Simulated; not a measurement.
# Squeezing and shearing antifluorite-type Li2O, size series (96 atoms): runs compared

Aim: relax antifluorite-type Li2O, size series (96 atoms), then change its volume and shape to read moduli from the stress.

Computed with an electronic-structure code: Kohn-Sham DFT, revPBE, PAW (set soft_2), plane waves.

## (1) The cell as built

The cell holds 96 atoms: 32 O and 64 Li. Cell: a = 9.220 Å, b = 9.220 Å, c = 9.220 Å, α = 90.0°, β = 90.0°, γ = 90.0°. It derives from Li2O (antifluorite-type), repeated 2×2×2. Antifluorite-type Li2O (a = 4.61 Å), 2 x 2 x 2 conventional cells; every coordinate displaced by a Gaussian of 0.03 Å.

Limits known from the start: Sampling is at Γ alone.

## (2) The reference run

The reference is a single point at the end of the relaxation.

Every strained cell starts from the geometry of this run, and its atoms are relaxed with the cell held.

Its input, with most atom lines left out:

```yaml
crystal:
  lattice:
    - [9.37161, -7.0e-05, -4.0e-05]
    - [-7.0e-05, 9.3716, 6.0e-05]
    - [-4.0e-05, 6.0e-05, 9.37158]
  atoms:
    - { symbol: O, position: [0.99996, 0.99967, 0.99998] }
    - { symbol: Li, position: [0.12495, 0.12471, 0.12488] }
    - { symbol: Li, position: [0.37498, 0.3745, 0.37494] }
    - { symbol: O, position: [0.99995, 0.24968, 0.24998] }
    - { symbol: Li, position: [0.125, 0.37476, 0.37507] }
    - { symbol: Li, position: [0.37495, 0.12486, 0.12503] }
    - { symbol: O, position: [0.24995, 0.99967, 0.24998] }
    [... atom lines 8 to 96 left out ...]
kpoints:
  mp_grid: { grid: [1, 1, 1] }
hamiltonian:
  xc: revpbe
scf:
  occupations: { method: fixed }
output:
  forces: true
  stress: true
  populations: intrinsic
  dos:
    method: { smearing: { sigma: 0.15 } }
    de: 0.1
    projected: { site_lists: { Li: [Li], O: [O] } }
  eigenvalues: true
  write_density: true
  write_potential: true
  volumetric_format: npy
```

* free energy per atom: -327.3731 eV/atom
* r.m.s. force component: 0.00092 eV/Å
* pressure: 0.02337 GPa

Filled and empty levels are parted by 5.01 eV at Γ alone; the mesh holds the band edges only if they fold onto it, so the gap at this level can be narrower or closed, while semilocal functionals tend to narrow gaps against experiment.

## (3) The runs

Each row is one run, on 4 threads of Arm Neoverse V1, shared host. The free energy is the program's total, comparable only between runs with the same functional, potentials and atoms.

| run | atoms | outcome | ionic steps, all passes | free energy (eV) | time | host memory (GiB) |
| --- | --- | --- | --- | --- | --- | --- |
| Single point at the start | 96 | converged | - | -31426.405 | 5.3 s | 0.87 |
| Cell and atoms relaxed | 96 | converged | 7 | -31427.813 | 32 s | 0.89 |
| Single point at the relaxed geometry | 96 | converged | - | -31427.813 | 9.8 s | 0.96 |
| Volume -3 % | 96 | converged | 2 | -31427.615 | 12 s | 0.95 |
| Volume +3 % | 96 | converged | 2 | -31427.662 | 13 s | 0.98 |
| Volume -6 % | 96 | converged | 2 | -31427.062 | 12 s | 0.94 |
| Volume +6 % | 96 | converged | 2 | -31427.206 | 13 s | 0.99 |
| Volume -10 % | 96 | converged | 2 | -31425.560 | 12 s | 0.91 |
| Stretched by 1 % along x | 96 | converged | 2 | -31427.762 | 13 s | 0.96 |
| Compressed by 1 % along x | 96 | converged | 2 | -31427.751 | 12 s | 0.95 |
| Sheared by 2 % in xy | 96 | converged | 2 | -31427.756 | 13 s | 0.96 |

In some runs the program notes that the SCF threshold is loose for the stress.

## (4) Pressure against volume

Atoms are relaxed at each volume, in the scaled cell.

| volume change (%) | volume (Å³/atom) | energy change (meV/atom) | pressure (GPa) | largest move on relaxing (Å) | bonds | gap (eV) |
| --- | --- | --- | --- | --- | --- | --- |
| -10 | 7.716 | 23.47 | 9.44 | 0.00 | 256 | 5.22 |
| -6 | 8.059 | 7.82 | 5.13 | 0.00 | 256 | 5.13 |
| -3 | 8.317 | 2.06 | 2.39 | 0.00 | 256 | 5.07 |
| +0 | 8.574 | 0.00 | 0.02 | - | 256 | 5.01 |
| +3 | 8.831 | 1.57 | -2.01 | 0.00 | 256 | 4.82 |
| +6 | 9.088 | 6.32 | -3.78 | 0.00 | 256 | 4.63 |

## (5) Uniaxial strain and shear

Stress (GPa, compression positive) less that of the relaxed cell, atoms relaxed:

| strain | xx | yy | zz | xy | energy change (meV/atom) |
| --- | --- | --- | --- | --- | --- |
| stretched by 1 % along x | -1.901 | -0.120 | -0.120 | 0.000 | 0.53 |
| compressed by 1 % along x | 1.955 | 0.146 | 0.146 | 0.000 | 0.64 |
| sheared by 2 % in xy | 0.041 | 0.041 | 0.017 | -1.001 | 0.60 |

## (6) Outcome

The bulk modulus, from the slope of pressure against ln V over the three points nearest the relaxed volume, is 73.3 GPa; a quadratic over all points gives a pressure derivative of about 4.1. The gap goes from 5.22 eV at the smallest volume to 4.63 eV at the largest, -3.4 eV per unit of ln V by a straight line, on the run's k-points. In the Cartesian axes of the cell, finite differences give C11 = 193, C12 = 13.3, C13 = 13.3 and C66 = 50.0 GPa (the shear of 2 % is the engineering strain, εxy = 0.01). The mean of C11, C12 and C13, which equals the bulk modulus in a cubic or isotropic solid, is 73.1 GPa: it agrees with the bulk modulus within 10 %.

Caveats: Strains are finite and relaxations stop at the force tolerance of the input, which can leave moduli too stiff; they are those of a static cell at zero temperature. Volumes are changed with the cell's shape held, so in an anisotropic solid the modulus lies over the one under free hydrostatic load. The program notes that the SCF threshold of the relaxations is loose for the stress.

The DFT runs together took 2.5 min of wall time.

[Logs are printed without paths, hosts, clocks, repeated set-up lines and the standing remarks that a program may print on its own settings, such as how far it seeks lower states.]

[Hosts, paths, dates, database ids (printed as entryN), source tags and the programs' standing remarks are cut or masked in the printed files.]
